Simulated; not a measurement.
**From PBE to G0W0: SnSe2 (1T monolayer)**

How far does one-shot GW move the PBE gap of SnSe2 (1T monolayer)?

Program: an electronic-structure code. Level of theory: PBE, then G0W0 on it, plane waves, PAW. Results are calculated unless marked as measured.

## 1. Set-up

The cell holds 3 atoms: 1 Sn and 2 Se. Its edges and angles: a = 3.869 Å, b = 3.869 Å, c = 29.600 Å, α = 90.0°, β = 90.0°, γ = 120.0°. Vacuum lies along c.

As a file:

```cif
data_structure
_symmetry_space_group_name_H-M 'P 1'
_symmetry_Int_Tables_number 1
_cell_length_a 3.8693
_cell_length_b 3.8693
_cell_length_c 29.6000
_cell_angle_alpha 90.000
_cell_angle_beta 90.000
_cell_angle_gamma 120.000
_cell_volume 383.79
loop_
_atom_site_label
_atom_site_type_symbol
_atom_site_fract_x
_atom_site_fract_y
_atom_site_fract_z
_atom_site_occupancy
Sn1 Sn 0.00000 0.00000 0.50000 1
Se2 Se 0.33333 0.66667 0.55386 1
Se3 Se 0.66667 0.33333 0.44614 1
```

The structure was relaxed with PBE. The runs that relaxed it are not among those shown. The Coulomb interaction is cut off across the vacuum.

## 2. The PBE band structure

Levels along a band path and on the mesh show where this functional puts the band edges.

This step: DFT, PBE, plane waves, PAW; PAW set soft_1.

input.yaml

```yaml
crystal:
  lattice:
    - [3.8693422625, 0.0, 0.0]
    - [-1.9346711312, 3.3509486952, 0.0]
    - [0.0, 0.0, 29.6]
  atoms:
    - { symbol: Sn, position: [0.0, 0.0, 0.5] }
    - { symbol: Se, position: [0.3333333333, 0.6666666667, 0.553855976] }
    - { symbol: Se, position: [0.6666666667, 0.3333333333, 0.446144024] }
  periodic: [true, true, false]
kpoints:
  mp_grid: { grid: [6, 6, 1] }
  band_path:
    path:
      - [0, 0, 0]
      - [0.5, 0, 0]
      - [0.3333333333333, 0.3333333333333, 0]
      - [0, 0, 0]
    npoints: 10
hamiltonian:
  xc: pbe
  pseudopotentials: { kind: paw, paw: { folder: soft_1 } }
scf:
  occupations: { method: fermi_dirac, width: 0.02 }
  n_extra_bands: 5
output:
  eigenvalues: true
  write_density: true
  write_potential: true
  elf: true
  volumetric_format: npy
```

On the command line:

```console
> dft run input.yaml --threads 4 --pin off --max-ram 17510MiB --backend cpu --events-out ev --progress --plain --runs-dir out
```

Numbers of over 12 decimals in the logs are rounded to 6 here.

The log of the run:

```text
scf.n_extra_bands = 5 over 23 filled bands (N_el = 46.0): the run solves 28 bands
Engine: dft, aarch64-unknown-linux-gnu
Pseudopotentials: kind: paw
Pseudopotential: Sn, paw, valence charge 14, recommended cutoff 420 eV (normal), soft_1/Sn.paw
Pseudopotential: Se, paw, valence charge 16, recommended cutoff 420 eV (normal), soft_1/Se.paw
Functional definition: PBE
  parameter kappa = 0.804
  parameter beta = 0.066725
  exchange = pbe_x(kappa = kappa, mu = beta*pi^2/3)
  correlation = pbe_c(beta = beta)
Crystal: 3 atoms, lattice volume = 383.793 Å³
Basis set: ecut = 420 eV, 7587 PW (Γ)
Bands: 28, of which v1, the nominal top of the filled ones, is band 23 counted from 1 (22 counted from 0)
Symmetry: 12 space group operations
Space group: P-3m1 (ITA 164), of the structure as read, at distance tolerance 7.3e-5 Å
k-points: 7 of 36
Non-local potential: Sn, projectors of the file, l = 0: 2, l = 1: 2, l = 2: 2, l = 3: 1
Non-local potential: Se, projectors of the file, l = 0: 2, l = 1: 2, l = 2: 3, l = 3: 1
PAW form: soft (Blöchl's): semilocal exchange-correlation on the pseudo side does not see the compensation charge
PAW one-centre angular grid: Sn, 590 points (default); XC on 64 Gauss nodes
PAW one-centre angular grid: Se, 590 points (default); XC on 64 Gauss nodes
Initial density: superposition of atomic densities (neutral atoms: chi_scale 0, normalization atom)
Initial wavefunctions: pseudopotential atomic-orbital guess
Functional: x = pbe(κ = 0.804, μ = 0.219515), c = pbe(β = 0.066725)
iter 1 solved again at ethr=2.33e-3 eV; its pass at ethr=3.10e-3 eV (dr2=1.07e0 eV) is discarded
SCF iter   1: F=—  HF=-16963.759341 eV  |F-HF|=—  |Δ(HF+E_count)|=         —  Δρ=1.35e-2  dr2=1.07e0  ethr=2.33e-3  ⟨swp⟩=1.4  Hψ=1496  notcnv=0
preconditioner: auto → Resta (q_TF=auto, 1.916 Å⁻¹)  ε∞=1.4  [insulator: Δε(μ)=1.104 eV  Ē_g=15.492 eV  σ=0.020 eV  W_gap=1.00  n_scr=36 (ndim 8)  ℏωp=9.7 eV  f_vac=0.764  D(μ)=0.00/eV (n_scr^D=0)  ε∞_Penn≈1.4  vacuum switching on, ρ_ref=1.7e-2 e/Å³]
SCF iter   2: F=—  HF=-16963.494315 eV  |F-HF|=—  |Δ(HF+E_count)|=   2.65e-1  Δρ=5.86e-3  dr2=1.60e-1  ethr=2.32e-3  ⟨swp⟩=4.0  Hψ=377  notcnv=0
SCF iter   3: F=—  HF=-16963.474900 eV  |F-HF|=—  |Δ(HF+E_count)|=   1.94e-2  Δρ=3.12e-3  dr2=3.77e-2  ethr=3.48e-4  ⟨swp⟩=3.6  Hψ=413  notcnv=0  defer=6
SCF iter   4: F=—  HF=-16963.472008 eV  |F-HF|=—  |Δ(HF+E_count)|=   2.89e-3  Δρ=9.05e-4  dr2=2.53e-3  ethr=8.20e-5  ⟨swp⟩=3.0  Hψ=313  notcnv=0  defer=6
SCF iter   5: F=—  HF=-16963.472253 eV  |F-HF|=—  |Δ(HF+E_count)|=   2.45e-4  Δρ=1.44e-4  dr2=8.96e-5  ethr=5.50e-6  ⟨swp⟩=2.6  Hψ=311  notcnv=0  defer=6
SCF iter   6: F=—  HF=-16963.472254 eV  |F-HF|=—  |Δ(HF+E_count)|=   1.55e-6  Δρ=4.50e-5  dr2=6.68e-6  ethr=1.95e-7  ⟨swp⟩=3.3  Hψ=363  notcnv=0  defer=6
SCF iter   7: F=—  HF=-16963.472258 eV  |F-HF|=—  |Δ(HF+E_count)|=   3.86e-6  Δρ=1.30e-5  dr2=3.15e-7  ethr=1.45e-8  ⟨swp⟩=3.1  Hψ=323  notcnv=0  defer=6
SCF iter   8: F=-16963.472259 eV  HF=-16963.472259 eV  |F-HF|=3.70e-9  |Δ(HF+E_count)|=   3.60e-7  Δρ=1.39e-6  dr2=1.28e-8  ethr=2.17e-10  ⟨swp⟩=12.1  Hψ=740  notcnv=0
SCF 1 converged in 8 iterations: F = -16963.472259 eV  dr2 = 1.28e-8
  greatest PAW one-centre occupation: 1.000 electrons in one spin orbital (limit 2), on the Se atom at site 2 (counted from 0), in its partial waves of l = 2
NSCF: frozen V_eff on 31 k-points
WARN: The output density's exchange-correlation potential varies sharply where the density is thin. Do not read a vacuum level from v_tot or v_xc, or from such a field of the output density. On a cell that repeats whose density bears no net charge and no dipole along the vacuum's axis use v_es (v_loc + v_h of the components); under efield.dipole_correction with no amplitude use v_es + v_field, which holds any externa [...]
SCF converged after 8 iterations
Free energy (F): -16963.472259 eV
Harris-Foulkes:  -16963.472259 eV  (|F-HF|=3.70e-9)
Internal energy: -16963.472259 eV  (E = F + TS)
E sigma→0 (E₀):  -16963.472259 eV
Fermi energy:    -5.647700 eV
--- Per-component energies (eV) ---
  E_band       = -1499.407380
  E_kinetic    = 388.375711
  E_local      = -91698.686956  (includes V_loc(G=0)·N_el)
  E_nonlocal   = -563.659934
  E_hartree    = 45668.502128
  E_xc         = -294.643927
  E_vxc        = -259.219188  (∫ρ·V_xc dr)
  E_paw        = -8631.812991  (= ΣΔE_a)
  E_vpaw       = -703.239772  (= ΣTr[D̂ρ^β])
  E_aug_tail   = -0.000464  (compensation charges beyond the density's cutoff)
  E_ewald      = 38168.454174
  E_smearing   = -0.000000  (= −TS)
  E_closure    = -0.000000  (closes the sum)
  Σ components = -16963.472259   (vs F -16963.472259, Δ=0.00e0)
--- Band table (eV; the first three rows and the last of 7) ---
  k-point 0: bands = [... 19 lower, -6.5087, -6.5087, -6.1288, -6.1288, -4.5443, -2.9964, -1.4759, -1.4759, ... 1 higher]
  k-point 1: bands = [... 19 lower, -7.2331, -7.1499, -6.9102, -6.0536, -3.8870, -2.2294, -1.1711 (-1.1711°), -0.9487, ... 1 higher]
  k-point 2: bands = [... 19 lower, -8.1856, -7.9027, -6.7108, -6.2434, -4.7568, -1.8890, -0.6100, -0.3855, ... 1 higher]
  k-point 6: bands = [... 19 lower, -9.5527, -9.1768, -6.8237, -6.8237, -4.2366, -0.7720, -0.7720, 0.4898, ... 1 higher]
  ° read free of the cell's end (the report's vacuum.weakly_bound_levels)
```

Wall time 3.4 s (4 threads of Arm Neoverse V1, shared host); peak memory 0.67 GiB; 13 s of CPU time.

Reading the cycles: dr2 is the Hartree energy of the density residual (eV), the measure of convergence; HF is the Harris–Foulkes estimate of the energy, which meets the free energy F at convergence.

This step gave:

```yaml
filled_bands: 23
gap: 0.7903 eV
valence_top_at: k = (0.150, 0.000, 0.000)
conduction_bottom_at: M
least_direct_gap: 1.102 eV
cell_height: 29.60 Å
thickness_between_outer_atoms: 3.188 Å
ionisation_potential_top_face: 6.046 eV
electron_affinity_top_face: 5.256 eV
```

Over mesh and path the gap is 0.790 eV, from k = (0.150, 0.000, 0.000) to k = (0.500, 0.000, 0.000). The least direct gap found is 1.102 eV, at k = (0.500, 0.000, 0.000). On the 6×6×1 mesh alone the same run gives 0.798 eV, so that mesh misses an edge of PBE: 0.798 − 0.790 = +0.008 eV. The program's warnings for this run: xc potential rough in thin density.

Electronic bands along the path, in eV, zero at the top of the highest nominally filled band:

```tsv
point	band 20	band 21	band 22	band 23	band 24	band 25	band 26	band 27
Γ	-0.46	-0.46	-0.08	-0.08	1.50	3.05	4.57	4.57
halfway	-1.80	-1.52	-0.76	-0.09	1.80	4.05	5.46	5.46
M	-2.20	-2.15	-0.65	-0.31	0.79	4.09	5.44	5.72
halfway	-2.96	-2.44	-0.81	-0.62	1.53	5.09	5.26	5.73
K	-3.51	-3.13	-0.78	-0.78	1.81	5.27	5.27	6.54
halfway	-2.68	-1.39	-0.87	-0.43	2.12	4.66	5.04	5.56
Γ	-0.46	-0.46	-0.08	-0.08	1.50	3.05	4.57	4.57
```

Electrostatic potential energy in the ca plane at fractional y = 0.000, with atoms of Sn within 0.2 Å of it. With pseudopotentials it is smooth inside the atoms' cores, unlike the true potential.

Ten even steps from '0' (-25 eV) to '9' (0 eV), each cell a mean:
```
99999999999999999999740483047999999999999999
99999999999999999999861000168999999999999999
99999999999999999998876424678899999999999999
99999999999999999987778777877789999999999999
99999999999999999987678888876789999999999999
99999999999999999987778888877789999999999999
99999999999999999988887666788889999999999999
99999999999999999998874101478999999999999999
99999999999999999999850130058999999999999999
99999999999999999999730796037999999999999999
```
Columns run along c (16.0 Å, from fractional 0.20 to 0.74 of the cell; values clipped at the 3rd and 97th percentile), rows up along a (3.9 Å). Atoms in or near the plane, at fractional coordinates: Sn at (0.50, 0.00).

Valence density in the ca plane at fractional y = 0.000, with atoms of Sn within 0.2 Å of it. It is the smooth field of the valence electrons, not physical close to the nuclei.

Values in units of 1e0 e/Å³, 6 rows by 16 columns, each cell a mean:
```
0.0 0.0 0.0 0.0 0.0 0.0 0.0 0.2 4.0 2.7 0.1 0.0 0.0 0.0 0.0 0.0
0.0 0.0 0.0 0.0 0.0 0.0 0.1 0.2 0.4 0.3 0.2 0.0 0.0 0.0 0.0 0.0
0.0 0.0 0.0 0.0 0.0 0.0 0.1 0.3 0.2 0.2 0.3 0.1 0.0 0.0 0.0 0.0
0.0 0.0 0.0 0.0 0.0 0.0 0.1 0.3 0.2 0.2 0.3 0.1 0.0 0.0 0.0 0.0
0.0 0.0 0.0 0.0 0.0 0.0 0.1 0.2 0.9 0.6 0.1 0.0 0.0 0.0 0.0 0.0
0.0 0.0 0.0 0.0 0.0 0.0 0.0 0.2 5.7 3.7 0.1 0.0 0.0 0.0 0.0 0.0
```
Columns run along c (16.0 Å, from fractional 0.20 to 0.74 of the cell), rows up along a (3.9 Å). Atoms in or near the plane, at fractional coordinates: Sn at (0.50, 0.00).

## 3. G0W0 on the 6×6×1 mesh

G0W0 replaces the xc potential by a self-energy built once from the orbitals of the start. Levels are corrected in the window of bands that the input names, at points of the mesh.

This step: G0W0 on PBE, plane waves, PAW; PAW set soft_1.

input.yaml, the sections that differ from step 2:

```yaml
kpoints:
  mp_grid: { grid: [6, 6, 1] }
scf:
  occupations: { method: fixed }
  convergence: { dr2_threshold: 1.0e-10 }
gw:
  n_empty_bands: 744
  ecut_chi: 90.0
  qp_bands: [v2, c2]
  qp_kpoints: band_edges
  screening: { model: contour_deformation }
# crystal, hamiltonian: as in step 2
# output: removed
```

The log of the run:

```text
[...]
Crystal: 3 atoms, lattice volume = 383.793 Å³
Basis set: ecut = 420 eV, 7587 PW (Γ)
Bands: 28, of which v1, the nominal top of the filled ones, is band 23 counted from 1 (22 counted from 0)
Symmetry: 12 space group operations
[...]
k-points: 7 of 36
[...]
SCF iter  10: F=-16963.472259 eV  HF=-16963.472259 eV  |F-HF|=6.55e-11  |Δ(HF+E_count)|=  1.46e-10  Δρ=1.29e-7  dr2=6.53e-11  ethr=1.00e-12  ⟨swp⟩=21.4  Hψ=1268  notcnv=0
SCF 1 converged in 10 iterations: F = -16963.472259 eV  dr2 = 6.53e-11
[...]
NSCF: frozen V_eff on 7 k-points
G₀W₀ screening: q 1/7
[... further progress lines ...]
SCF converged after 10 iterations
Free energy (F): -16963.472259 eV
[...]
Internal energy: -16963.472259 eV  (E = F + TS)
E sigma→0 (E₀):  -16963.472259 eV
Fermi energy:    -6.053717 eV
[...]
--- Band table (eV; the first three rows and the last of 7) ---
  k-point 0: bands = [... 19 lower, -6.5088, -6.5088, -6.1289, -6.1289, -4.5444, -2.9965, -1.4761, -1.4761, ... 1 higher]
  k-point 1: bands = [... 19 lower, -7.2332, -7.1501, -6.9103, -6.0537, -3.8872, -2.2295, -1.1712 (-1.1712°), -0.9489, ... 1 higher]
  k-point 2: bands = [... 19 lower, -8.1858, -7.9029, -6.7110, -6.2435, -4.7569, -1.8891, -0.6101, -0.3856, ... 1 higher]
  k-point 6: bands = [... 19 lower, -9.5528, -9.1769, -6.8238, -6.8238, -4.2367, -0.7721, -0.7721, 0.4897, ... 1 higher]
  ° read free of the cell's end (the report's vacuum.weakly_bound_levels)
--- G₀W₀: contour deformation, 7 samples at zero and on the imaginary axis and 3 off it, 36 q-points, 744 empty bands' worth ---
  eigenvalues of the whole cell's RPA ε∞ on this k-mesh (on a slab, of 1 + 4πα/V) = 1.1711, 3.2773, 3.2773; static W/v taken at q = 0 is 0.511041
  bands read: the sum over 767 bands ends inside a degenerate multiplet in 1 slot, whose members it reads at an even weight; the widest, k=6: bands 767 to 768 (counted from 1) at 1/2 each
  gw.qp_kpoints: band_edges: 7 of 7 stored k-points solved, in 1 pass; an edge of the gap read off the rows below is read off those points alone
    ik  band        ε_KS         Σx   Σc(E_QP)       V_xc       Z   E_QP_lin       E_QP  E_QP is
     0    22     -6.1289   -17.3897     1.4434   -15.4002  0.7063    -6.6884    -6.6750  root
     0    23     -6.1289   -17.3897     1.4434   -15.4002  0.7063    -6.6884    -6.6750  root
     0    24     -4.5444   -11.2039    -2.7528   -14.3798  0.7474    -4.1177    -4.1213  root
     0    25     -2.9965    -8.1185    -3.6610   -12.1862  0.7603    -2.5848    -2.5898  root
     1    22     -6.9103   -16.4361     2.0473   -13.7327  0.6883    -7.5936    -7.5664  root
     1    23     -6.0537   -17.3825     1.4494   -15.3743  0.7083    -6.6256    -6.6125  root
     1    24     -3.8872   -11.8700    -3.0678   -15.4052  0.7247    -3.4109    -3.4199  root
     1    25     -2.2295    -7.8081    -3.6912   -11.9048  0.7610    -1.8208    -1.8240  root
     2    22     -6.7110   -16.8611     1.9811   -14.2304  0.6934    -7.3859    -7.3607  root
     2    23     -6.2435   -17.2871     1.5567   -15.1562  0.7036    -6.8334    -6.8178  root
     2    24     -4.7569   -10.7176    -2.9213   -14.0500  0.7354    -4.3406    -4.3458  root
     2    25     -1.8891    -7.8929    -3.7504   -12.0601  0.7541    -1.4696    -1.4724  root
     3    22     -6.6999   -16.8466     1.9269   -14.2815  0.6902    -7.3589    -7.3380  root
     3    23     -6.3583   -17.2570     1.6182   -15.0602  0.7000    -6.9544    -6.9369  root
     3    24     -5.2560   -10.6812    -2.7000   -13.7594  0.7375    -4.8743    -4.8779  root
     3    25     -1.9578    -7.7277    -3.7620   -11.8901  0.7619    -1.5511    -1.5574  root
     4    22     -6.9135   -16.4257     1.7467   -14.1012  0.6843    -7.5105    -7.4912  root
     4    23     -6.4810   -16.9208     1.8167   -14.4687  0.7007    -7.1371    -7.1164  root
     4    24     -3.9254   -11.8540    -3.1462   -15.4753  0.7168    -3.4405    -3.4504  root
     4    25     -1.3897    -7.9063    -3.9957   -12.3496  0.7484    -0.9335    -0.9422  root
     5    22     -6.9965   -16.5036     1.8962   -14.0041  0.6881    -7.6226    -7.5998  root
     5    23     -6.5301   -17.0152     1.8436   -14.5435  0.6971    -7.1798    -7.1581  root
     5    24     -4.4027   -11.3769    -2.9493   -14.7675  0.7249    -3.9546    -3.9614  root
     5    25     -1.1047    -7.7373    -3.9261   -12.1006  0.7421    -0.6585    -0.6675  root
     6    22     -6.8238   -16.7904     1.9503   -14.2172  0.6869    -7.4692    -7.4467  root
     6    23     -6.8238   -16.7904     1.9503   -14.2172  0.6869    -7.4692    -7.4467  root
     6    24     -4.2367   -11.1257    -3.0931   -14.6799  0.7220    -3.7676    -3.7757  root
     6    25     -0.7721    -7.8993    -4.0266   -12.3728  0.7314    -0.3146    -0.3253  root
```

Elapsed: 9.3 min, on 4 threads; peak memory 5.9 GiB.

Numbers from this step:

| Property | Result |
| --- | --- |
| bands summed | 767 |
| plane waves in the screening matrix | 687 |
| q-points in the mesh | 36 |
| G0W0 gap over the corrected points | 1.735 eV |
| k of the valence top | 0, 0.1667, 0 |
| k of the conduction bottom | 0, -0.5, 0 |
| starting gap on the mesh | 0.7977 eV |
| Z at the valence top | 0.7083 |
| Z at the conduction bottom | 0.7375 |
| least direct G0W0 gap over the corrected points | 2.059 eV |

Over all 7 irreducible mesh points the G0W0 gap is 1.735 eV, from k = (0.000, 0.167, 0.000) to k = (0.000, -0.500, 0.000). The PBE gap of this run on the mesh is 0.798 eV. The two states that bound the G0W0 gap lie that far apart at the start, so the correction of the gap is 1.735 − 0.798 = +0.937 eV.

Labels follow the order of the start: v1 is the top filled band, c1 the lowest empty one; levels that stay degenerate share a row, the window can cut a multiplet, doubted levels are not marked in this list, bands outside the window were not corrected, and the list may be a part of the corrected levels. The levels before and after the correction (eV, zero at the valence-band top of each column):

```tsv
	conduction bottom	valence top
Kohn-Sham	0.80	0.00
G0W0	1.73	0.00
```

```tsv
	level	occupation	energy (eV)
Kohn-Sham	(0 0.167 0) v2	2	-0.857
Kohn-Sham	(0 0.167 0) v1	2	0.000
Kohn-Sham	(0 0.167 0) c1	0	2.167
Kohn-Sham	(0 0.167 0) c2	0	3.824
Kohn-Sham	(0 -0.5 0) v2	2	-0.646
Kohn-Sham	(0 -0.5 0) v1	2	-0.305
Kohn-Sham	(0 -0.5 0) c1	0	0.798
Kohn-Sham	(0 -0.5 0) c2	0	4.096
G0W0	(0 0.167 0) v2	2	-0.954
G0W0	(0 0.167 0) v1	2	0.000
G0W0	(0 0.167 0) c1	0	3.193
G0W0	(0 0.167 0) c2	0	4.788
G0W0	(0 -0.5 0) v2	2	-0.726
G0W0	(0 -0.5 0) v1	2	-0.324
G0W0	(0 -0.5 0) c1	0	1.735
G0W0	(0 -0.5 0) c2	0	5.055
```

The parts of the quasiparticle energy for the two states that bound the G0W0 gap, in eV on the run's own scale (QP = start + Σx + Σc − Vxc, with Σc at the quasiparticle energy):

```tsv
edge	k	band	start	Σx	Σc	Vxc	Z	QP
valence top	(0.000, 0.167, 0.000)	23	−6.054	−17.383	1.449	−15.374	0.708	−6.612
conduction bottom	(0.000, -0.500, 0.000)	24	−5.256	−10.681	−2.700	−13.759	0.738	−4.878
```

(Part 1 of 2 ends here.)

[Paths, hosts, dates, memory and timing lines, banners, echoed tables and standing remarks are left out of the program output.]

[Logs are printed without paths, hosts, clocks, repeated set-up lines and the standing remarks that a program may print on its own settings, such as how far it seeks lower states.]

[Runs of the session that timed out or met a known fault of the program may be left out.]

[Cells called generated may have been cut or substituted from an entry of the Crystallography Open Database or the Materials Project.]

[Hosts, paths, dates, database ids (printed as entryN), source tags and the programs' standing remarks are cut or masked in the printed files.]
